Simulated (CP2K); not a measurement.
Consider 5-formylpyrimidine at its PBE geometry (Å).

```xyz
12

O     2.6554   -1.0970   -0.4499
C     2.0249   -0.0565   -0.3161
C     0.5676   -0.0134   -0.0886
C    -0.1161    1.1950    0.0708
N    -1.4399    1.2497    0.2785
C    -2.0649    0.0603    0.3243
N    -1.5192   -1.1673    0.1861
C    -0.1991   -1.1879   -0.0218
H     2.5352    0.9366   -0.3631
H     0.4167    2.1508    0.0301
H    -3.1441    0.0900    0.4931
H     0.2833   -2.1604   -0.1435
```

Method: CP2K XAS_TDP, all-electron GAPW, PBEh(45%), aug-cc-pVDZ, TDA, no relativity.

Question: Where do the C K-edge lines lie, and how strong are they?

Leading lines: C2 281.51 eV, C3 281.15 eV, C4 281.34 eV and C6 281.68 eV. The leading line of an atom is its first one with 35 % of the strongest within 2.5 eV of its lowest line over the strength cut. 

The first six lines of each atom with a strength over 0.0015:

```
                     atom  energy (eV)  states  strength, one atom
C2 (bonded to C, O and H)       281.51       1              0.0613
                                286.52       1              0.0096
                                286.88       1              0.0177
                                287.92       1              0.0020
                                288.32       1              0.0019
                                288.41       1              0.0036
       C3 (bonded to 3 C)       281.15       1              0.0291
                                283.97       1              0.0228
                                286.46       1              0.0022
                                286.50       1              0.0018
                                286.76       1              0.0037
                                287.43       1              0.0019
C4 (bonded to C, N and H)       281.34       1              0.0606
                                286.08       1              0.0150
                                287.14       1              0.0035
                                287.52       1              0.0017
                                287.91       1              0.0021
                                288.89       1              0.0090
 C6 (bonded to 2 N and H)       281.68       1              0.0606
                                286.63       1              0.0058
                                286.64       1              0.0138
                                287.50       1              0.0034
                                288.00       1              0.0016
                                288.70       1              0.0021
```

Lines are vertical, at one geometry, with no vibrational structure. Without a correction of the core level, line positions, and the gaps between valence and Rydberg lines, follow the share of exact exchange. At this level such K lines come out 3 to 6 eV under measured ones. Atoms with the same bonds but other surroundings in this conformer are left out. These values hold no scalar relativity, about 0.1 eV for C 1s. Rydberg lines, and the discretised continuum above threshold, depend on the basis and the box.

Cost of the run (CP2K, core-level spectrum, PBEh(45%), all-electron, C5H4N2O, 12 atoms, basis aug-cc-pVDZ): 1.8 min of wall time on 2 threads of Arm Neoverse V2, shared host.

[Banner, clock and machine lines of the logs are left out without a mark of their own.]

[Logs are printed without paths, hosts, clocks, repeated set-up lines and the standing remarks that a program may print on its own settings, such as how far it seeks lower states.]

[Hosts, paths, dates, database ids (printed as entryN), source tags and the programs' standing remarks are cut or masked in the printed files.]
